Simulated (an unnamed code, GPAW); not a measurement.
# A Li chain with one Cl atom in line: relaxation, then transmission at several levels, part 2 of 4

Wanted: T(E) of a Li chain with one Cl atom in line at a relaxed geometry in two programs, beside the unrelaxed structure.

GPAW 26.7.0 and the unnamed code; unnamed-code plane waves; relaxation of the junction with the lead ends held (the session's first sound run).

So far. Step 2 (Relaxation): The relaxation lowered the energy of the cell by 0.131 eV.

## Step 3: Plane-wave reference (PBE)

A plane-wave run comes first: its basis does not favour the atoms, so it serves as the reference for the orbital bases.

This step: unnamed-code plane waves; Landauer transmission by layers, zero bias (unnamed code).

Contents of input.yaml:

```yaml
crystal:
  lattice:
    - [9.0, 0.0, 0.0]
    - [0.0, 9.0, 0.0]
    - [0.0, 0.0, 36.9476]
  atoms:
    - { symbol: Li, position: [0.5, 0.5, 0.0399214022] }
    - { symbol: Li, position: [0.5, 0.5, 0.1197642066] }
    - { symbol: Li, position: [0.5, 0.5, 0.199607011] }
    - { symbol: Li, position: [0.5, 0.5, 0.2794498154] }
    - { symbol: Li, position: [0.5957492866, 0.3101501218, 0.3437757034] }
    - { symbol: Li, position: [0.5144954532, 0.4636292739, 0.4174121794] }
    - { symbol: Cl, position: [0.4915776347, 0.5062825394, 0.4757764038] }
    - { symbol: Li, position: [0.4929762382, 0.5038673029, 0.5352727145] }
    - { symbol: Li, position: [0.4910931422, 0.5083067283, 0.6269500213] }
    - { symbol: Li, position: [0.5, 0.5, 0.7205501846] }
    - { symbol: Li, position: [0.5, 0.5, 0.800392989] }
    - { symbol: Li, position: [0.5, 0.5, 0.8802357934] }
    - { symbol: Li, position: [0.5, 0.5, 0.9600785978] }
kpoints:
  mp_grid: { grid: [1, 1, 2] }
hamiltonian:
  xc: pbe
scf:
  occupations: { method: fermi_dirac, width: 0.1 }
output:
  transmission:
    leads: [[0, 1]]
    e_range: [-2, 2]
    de: 0.025
    kmesh: [1, 1]
    reduced_basis: true
  write_potential: true
  write_density: true
  volumetric_format: npy
  elf: true
```

Started as:

```sh
$ dft run input.yaml --threads 4 --pin off --max-ram 8192MiB --backend cpu --events-out ev --progress --plain --runs-dir out
```

Numbers of over 12 decimals in the logs are rounded to 6 here.

Output:

```text
[...]
Crystal: 13 atoms, lattice volume = 2992.756 Å³
Basis set: ecut = 420 eV, 58471 PW (Γ)
Bands: 35, of which v1, the nominal top of the filled ones, is band 22 counted from 1 (21 counted from 0)
Symmetry: 1 space group operations
[...]
k-points: 2
[...]
SCF iter   1: F=—  HF=-3527.440927 eV  |F-HF|=—  |Δ(HF+E_count)|=         —  Δρ=8.63e-4  dr2=3.82e-1  ethr=1.77e-3  ⟨swp⟩=15.0  Hψ=582  notcnv=0
[...]
SCF iter  10: F=-3527.420394 eV  HF=-3527.420394 eV  |F-HF|=5.05e-9  |Δ(HF+E_count)|=   2.37e-8  Δρ=6.75e-7  dr2=3.57e-8  ethr=2.33e-10  ⟨swp⟩=10.5  Hψ=308  notcnv=0
SCF 1 converged in 10 iterations: F = -3527.420394 eV  dr2 = 3.57e-8
[...]
transmission: 46 of 276 steps passed
transmission: 92 of 276 steps passed
[...]
transmission: 276 of 276 steps passed
WARN: The output density's exchange-correlation potential varies sharply where the density is thin. Do not read a vacuum level from v_tot or v_xc, or from such a field of the output density. On a cell that repeats whose density bears no net charge and no dipole along the vacuum's axis use v_es (v_loc + v_h of the components); under efield.dipole_correction with no amplitude use v_es + v_field, which holds any externa [...]
SCF converged after 10 iterations
Free energy (F): -3527.420394 eV
[...]
Internal energy: -3527.144043 eV  (E = F + TS)
E sigma→0 (E₀):  -3527.282218 eV
Entropy (-TS):   -0.276352 eV (-21.258 meV/atom)
Fermi energy:    -2.745645 eV
[...]
--- Band table (eV) ---
  k-point 0: bands = [... 18 lower, -3.3287, -3.1535, -2.9845, -2.7506, -2.4982, -2.1594, -1.8884, -1.5945, ... 9 higher]
  k-point 1: bands = [... 18 lower, -3.3253, -3.1620, -2.9695, -2.7699, -2.4760, -2.1869, -1.8551, -1.6254, ... 9 higher]
--- Transmission ---
  basis      : 717 plane waves across, 46 finite elements along
  points     : 1, standing for a mesh of 1 x 1
  filling    : by the input's occupations and mesh, since the crystals that have channels conduct as metals do. If one of these is a semiconductor, that mesh has misplaced its level
  energies   : 161 from -2.000000 to 2.000000 eV about the Fermi level, 0.025000 eV apart; the leads are filled to 0.000000 eV, and channels, transmission and decay are at 0.000000 eV
  crystal 0  : Li1, at the sites [0, 1], period 2.9500 Å, over 23.60 Å; its Hamiltonian steps by up to 15.9 meV
    offset         : up to 0.0000 Å between an atom of the period and one for which it stands
    filled         : 7.4 meV over the level at which it is neutral
    channels       : 1.000000e0 a spin
    conductance    : 9.5655e13 S/m² at 300 K; may be off by some 0.0 % by where its bands' edges are placed, 0.0 % from the distance to neutral
  junction   : crystal 0 to crystal 0, 0.00 to 34.00 Å
    transmission   : 1.510546e-2 a spin
    error estimate : 1.952209e-6 a spin from the reduction of the transverse basis, at the most 2.520300e-5 at 1.175000 eV
    conductance    : 1.4440e12 S/m² at 300 K (1.4441e12 on every other energy)
    error estimate : 0.0 % from the energy spacing and 0.0 % from band edges of the leads and from resonances (wavevectors taken as independent; lower de), 0.0 % from the reduction of the transverse basis, 2.1 % from the steps of its leads' Hamiltonians or their offsets (lay more layers), 0.5 % from the distance to neutral
    resistance     : 6.8204e-1 Ω µm² beyond half of each lead's own
```

It took 36 s on 4 threads of Arm Neoverse V2, shared host; peak memory 2.1 GiB.

The column dr2 measures how far the density is from self-consistency, as an energy; F and HF (Harris–Foulkes) agree once it is small.

Numbers from this step:

| Quantity | Value |
| --- | --- |
| free energy | -3527.4204 eV |
| lead level | 0 eV from the Fermi level |
| transmission at the Fermi level (one spin) | 0.01511 |
| open channels of the lead at the Fermi level (one spin) | 1 |
| step of the potential along the lead | 15.9 meV |
| offset of the lead | 0 Å |
| filling of the lead less its bulk value, in size | 7.4 meV |
| conductance | 0.01510 G₀ |

One spin. Transmission, zone mean against energy, zero at the Fermi level:

| energy (eV) | transmission, zone mean |
| --- | --- |
| -2.000 | 0 |
| -1.900 | 0 |
| -1.800 | 0 |
| -1.700 | 0 |
| -1.600 | 0 |
| -1.500 | 0 |
| -1.400 | 0 |
| -1.300 | 0 |
| -1.200 | 0 |
| -1.100 | 0 |
| -1.000 | 0 |
| -0.900 | 0 |
| -0.800 | 0 |
| -0.700 | 3.3e-4 |
| -0.600 | 9.7e-4 |
| -0.500 | 0.00264 |
| -0.400 | 0.00650 |
| -0.300 | 0.0121 |
| -0.200 | 0.0156 |
| -0.100 | 0.0160 |
| 0.000 | 0.0151 |
| 0.100 | 0.0141 |
| 0.200 | 0.0135 |
| 0.300 | 0.0135 |
| 0.400 | 0.0145 |
| 0.500 | 0.0164 |
| 0.600 | 0.0197 |
| 0.700 | 0.0242 |
| 0.800 | 0.0294 |
| 0.900 | 0.0344 |
| 1.000 | 0.0389 |
| 1.100 | 0.0447 |
| 1.200 | 0.0534 |
| 1.300 | 0.0217 |
| 1.400 | 0 |
| 1.500 | 0.00194 |
| 1.600 | 0.00222 |
| 1.700 | 0.00371 |
| 1.800 | 0.00745 |
| 1.900 | 0.0143 |
| 2.000 | 0.0238 |

One spin. Open channels, zone mean against energy, zero at the Fermi level:

```
energy (eV)  open channels, zone mean
     -0.800                         0
     -0.600                         1
     -0.400                         1
     -0.200                         1
      0.000                         1
      0.200                         1
      0.400                         1
      0.600                         1
      0.800                         1
      1.000                         1
      1.200                         1
      1.400                         0
      1.600                         2
      1.800                         2
      2.000                         2
```

Crystal 0, spin -, k parallel (0, 0); distinct values, listed up to 1.5 1/Å. Im kz of the slowest decaying states against energy, zero at the Fermi level:

| energy (eV) | decay 1 (Å⁻¹) | decay 2 (Å⁻¹) | decay 3 (Å⁻¹) | decay 4 (Å⁻¹) |
| --- | --- | --- | --- | --- |
| -2.0000 | 0.643 | 0.961 | 1.18 | 1.21 |
| -1.7500 | 0.575 | 0.926 | 1.15 | 1.18 |
| -1.5000 | 0.497 | 0.89 | 1.12 | 1.15 |
| -1.2500 | 0.403 | 0.852 | 1.08 | 1.12 |
| -1.0000 | 0.277 | 0.812 | 1.05 | 1.10 |
| -0.7500 | 0.771 | 1.02 | 1.06 | 1.21 |
| -0.5000 | 0.726 | 0.983 | 1.03 | 1.18 |
| -0.2500 | 0.679 | 0.947 | 1.00 | 1.15 |
| 0.0000 | 0.629 | 0.909 | 0.968 | 1.12 |
| 0.2500 | 0.573 | 0.869 | 0.933 | 1.09 |
| 0.5000 | 0.512 | 0.828 | 0.898 | 1.06 |
| 0.7500 | 0.443 | 0.784 | 0.860 | 1.03 |
| 1.0000 | 0.360 | 0.737 | 0.821 | 0.997 |
| 1.2500 | 0.251 | 0.688 | 0.780 | 0.963 |
| 1.5000 | 0.104 | 0.634 | 0.737 | 0.929 |
| 1.7500 | 0.169 | 0.575 | 0.691 | 0.893 |
| 2.0000 | 0.204 | 0.509 | 0.642 | 0.855 |

Crystal 0, spin -, k parallel (0, 0). Table of Re kz of states that move upwards by energy, zero at the Fermi level:

```
energy (eV)  channel 1 (Å⁻¹)  channel 2 (Å⁻¹)
     -0.800                -                -
     -0.700            0.170                -
     -0.600            0.254                -
     -0.500            0.317                -
     -0.400            0.370                -
     -0.300            0.417                -
     -0.200            0.459                -
     -0.100            0.498                -
      0.000            0.535                -
      0.100            0.570                -
      0.200            0.604                -
      0.300            0.637                -
      0.400            0.668                -
      0.500            0.699                -
      0.600            0.730                -
      0.700            0.760                -
      0.800            0.791                -
      0.900            0.822                -
      1.000            0.855                -
      1.100            0.889                -
      1.200            0.928                -
      1.300            0.976                -
      1.400                -                -
      1.500           0.0592           0.0592
      1.600            0.174            0.174
      1.700            0.238            0.238
      1.800            0.289            0.289
      1.900            0.332            0.332
      2.000            0.370            0.370
```

The electrostatic potential energy of an electron (with the applied field's), less the Fermi level, planar mean oscillates, so the rows of the table below give means over windows of 1 Å about each position, cut where the curve ends. Its maxima inside the range that stand out by 2 % of the span (Å: eV): 3.0: 3.22, 5.9: 3.19, 8.7: 3.14, 11.5: 2.73, 13.9: 2.86, 16.6: 3.02, 18.6: 3.04, 21.6: 3.18, 24.8: 3.23, 28.1: 3.23, 31.0: 3.21, 34.0: 3.23. Its minima: 1.5: 2.42, 4.4: 2.39, 7.4: 2.39, 10.3: 2.16, 12.7: 2.19, 15.4: 2.09, 17.6: 2.04, 19.8: 2.11, 23.2: 2.37, 26.6: 2.34, 29.6: 2.43, 32.5: 2.41, 35.5: 2.42.

Electrostatic potential energy of an electron (with the applied field's), less the Fermi level, planar mean against z; means over each step:

| z (Å) | electrostatic potential energy of an electron (with the applied field's), less the Fermi level, planar mean (eV) |
| --- | --- |
| 0 | 3.18 |
| 1 | 2.75 |
| 2 | 2.78 |
| 3 | 3.18 |
| 4 | 2.70 |
| 5 | 2.79 |
| 6 | 3.15 |
| 7 | 2.66 |
| 8 | 2.81 |
| 9 | 3.07 |
| 10 | 2.44 |
| 11 | 2.53 |
| 12 | 2.57 |
| 13 | 2.41 |
| 14 | 2.82 |
| 15 | 2.36 |
| 16 | 2.59 |
| 17 | 2.61 |
| 18 | 2.47 |
| 19 | 2.77 |
| 20 | 2.31 |
| 21 | 3.00 |
| 22 | 3.10 |
| 23 | 2.53 |
| 24 | 2.95 |
| 25 | 3.20 |
| 26 | 2.76 |
| 27 | 2.63 |
| 28 | 3.18 |
| 29 | 2.83 |
| 30 | 2.72 |
| 31 | 3.17 |
| 32 | 2.77 |
| 33 | 2.75 |
| 34 | 3.19 |
| 35 | 2.75 |
| 36 | 2.78 |

The valence density, planar mean oscillates, so the rows of the table below give means over windows of 2 Å about each position, cut where the curve ends. Its maxima inside the range that stand out by 2 % of the span (Å: e/Å³): 1.5: 0.0456, 4.4: 0.0455, 7.4: 0.0457, 10.3: 0.0456, 12.7: 0.0470, 15.4: 0.0432, 17.4: 0.0587, 19.8: 0.0434, 23.2: 0.0451, 26.6: 0.0451, 29.6: 0.0455, 32.5: 0.0455, 35.5: 0.0455. Its minima: 3.5: 0.00465, 5.3: 0.00456, 9.5: 0.00489, 11.2: 0.00501, 14.6: 0.00428, 16.1: 0.00569, 19.1: 0.00533, 20.5: 0.00330, 25.6: 0.00348, 27.5: 0.00482, 31.6: 0.00455, 33.4: 0.00467.

Valence density, planar mean against z; means over each step:

| z (Å) | valence density, planar mean (e/Å³) |
| --- | --- |
| 0 | 0.00514 |
| 2 | 0.0161 |
| 4 | 0.0162 |
| 6 | 0.00544 |
| 8 | 0.0159 |
| 10 | 0.0165 |
| 12 | 0.0161 |
| 14 | 0.00667 |
| 16 | 0.0214 |
| 18 | 0.0397 |
| 20 | 0.0150 |
| 22 | 0.00731 |
| 24 | 0.0128 |
| 26 | 0.0148 |
| 28 | 0.00564 |
| 30 | 0.0162 |
| 32 | 0.0160 |
| 34 | 0.00520 |
| 36 | 0.0173 |

Valence density in the cb plane at fractional x = 0.493, with atoms of Li and Cl within 0.2 Å of it. It is the smooth field of the valence electrons, not physical close to the nuclei.

Values in e/Å³, 13 rows by 16 columns, each cell a mean:
```
0.0 0.0 0.0 0.0 0.0 0.0 0.0 0.0 0.0 0.0 0.0 0.0 0.0 0.0 0.0 0.0
0.0 0.0 0.0 0.0 0.0 0.0 0.0 0.0 0.0 0.0 0.0 0.0 0.0 0.0 0.0 0.0
0.0 0.0 0.0 0.0 0.0 0.0 0.0 0.0 0.0 0.0 0.0 0.0 0.0 0.0 0.0 0.0
0.0 0.0 0.0 0.0 0.0 0.0 0.0 0.0 0.0 0.0 0.0 0.0 0.0 0.0 0.0 0.0
0.0 0.0 0.0 0.0 0.0 0.0 0.0 0.0 0.1 0.3 0.1 0.0 0.0 0.0 0.0 0.0
0.0 0.3 0.4 0.0 0.0 0.0 0.0 0.1 0.7 1.3 0.3 0.9 0.0 0.0 0.8 0.4
0.1 1.6 2.1 0.0 0.0 0.0 0.6 1.8 1.0 1.2 0.5 3.6 0.1 0.0 2.4 1.2
0.0 0.1 0.1 0.0 0.0 0.0 0.3 0.8 0.4 0.8 0.2 0.1 0.0 0.0 0.1 0.0
0.0 0.0 0.0 0.0 0.0 0.0 0.0 0.0 0.1 0.1 0.0 0.0 0.0 0.0 0.0 0.0
0.0 0.0 0.0 0.0 0.0 0.0 0.0 0.0 0.0 0.0 0.0 0.0 0.0 0.0 0.0 0.0
0.0 0.0 0.0 0.0 0.0 0.0 0.0 0.0 0.0 0.0 0.0 0.0 0.0 0.0 0.0 0.0
0.0 0.0 0.0 0.0 0.0 0.0 0.0 0.0 0.0 0.0 0.0 0.0 0.0 0.0 0.0 0.0
0.0 0.0 0.0 0.0 0.0 0.0 0.0 0.0 0.0 0.0 0.0 0.0 0.0 0.0 0.0 0.0
```
Columns run along c (16.0 Å, from fractional 0.23 to 0.66 of the cell), rows up along b (9.0 Å). Atoms in or near the plane, at fractional coordinates: Li at (0.28, 0.50), Li at (0.42, 0.46), Cl at (0.48, 0.51), Li at (0.54, 0.50), Li at (0.63, 0.51).

ELF in the cb plane at fractional x = 0.493, with atoms of Li and Cl within 0.2 Å of it. It is the smooth field of the valence electrons, not physical close to the nuclei.

Ten even steps from '0' (0.00 × 1e-1) to '9' (9.99 × 1e-1), each cell a mean:
```
00000000012457788741000000000000147888764321
10000000001234665310000000000000158898876432
32110000000123453100000000000000158999887653
55432100000123442000000000000000168999998765
77764211111234552000000000000000169999999887
99886422222346663000000011100000279999999998
99997533334567874100001233321000279999999999
99997433467788986100013455543100179999998899
99983002588999997200035678775200049999952248
99930000489999998200047888887300007999400004
79712750299999996000037887787227604998127711
59607991299999995037317863687259913998049940
69605960399999994079706876787239703998127720
89820201799999996048506888887202106999401104
99962126998668999201004778776300038999942148
99986689995114899820002456653100169999998899
99877899982002799983000233321000279999999999
77666789983003899995100011100000179999999998
55445689996336999996200000000000169999999887
33223578998789999997300000000000168999998765
11112357889999999998300000000000158999887654
00001235788999999998400000000000157898876432
00000013567899999997400000000000147888765321
00000001235788999985200000000000147887754321
```
Columns run along c (16.0 Å, from fractional 0.23 to 0.66 of the cell), rows up along b (9.0 Å). Atoms in or near the plane, at fractional coordinates: Li at (0.28, 0.50), Li at (0.42, 0.46), Cl at (0.48, 0.51), Li at (0.54, 0.50), Li at (0.63, 0.51).

Electrostatic potential energy in the cb plane at fractional x = 0.493, with atoms of Li and Cl within 0.2 Å of it. With pseudopotentials it is smooth inside the atoms' cores, unlike the true potential.

Ten even steps from '0' (-27 eV) to '9' (1 eV), each cell a mean:
```
99999999999999999999999999999999999999999999
99999999999999999999999999999999999999999999
99999999999999999999999999999999999999999999
99999999999999999999999999999999999999999999
99999999999999999999999999999999999999999999
99999999999999999999999999999999999999999999
99999999999999999999999999999999999999999999
99999999999999999999999999999999999999999999
99998888999999999999999999999988889999988889
99887678899999999888899843478876678999875678
88873126899999999876688400037730168998740047
88850004899999998731267200017600048998720027
88861005899999998610057300027620058998730047
89876457899999998720168731378864578999875578
99988888999889999865678988899988889999988889
99999999998888999888889999999998999999999999
99999999988778899999999999999999999999999999
99999999998888899999999999999999999999999999
99999999998888999999999999999999999999999999
99999999999999999999999999999999999999999999
99999999999999999999999999999999999999999999
99999999999999999999999999999999999999999999
99999999999999999999999999999999999999999999
99999999999999999999999999999999999999999999
```
Columns run along c (16.0 Å, from fractional 0.23 to 0.66 of the cell; values clipped at the 3rd and 97th percentile), rows up along b (9.0 Å). Atoms in or near the plane, at fractional coordinates: Li at (0.28, 0.50), Li at (0.42, 0.46), Cl at (0.48, 0.51), Li at (0.54, 0.50), Li at (0.63, 0.51).

T at the Fermi level is 0.0151 of 1 open channels a spin.

[end of part 2 of 4]

[Logs are printed without paths, hosts, clocks, repeated set-up lines and the standing remarks that a program may print on its own settings, such as how far it seeks lower states.]

[Hosts, paths, dates, database ids (printed as entryN), source tags and the programs' standing remarks are cut or masked in the printed files.]
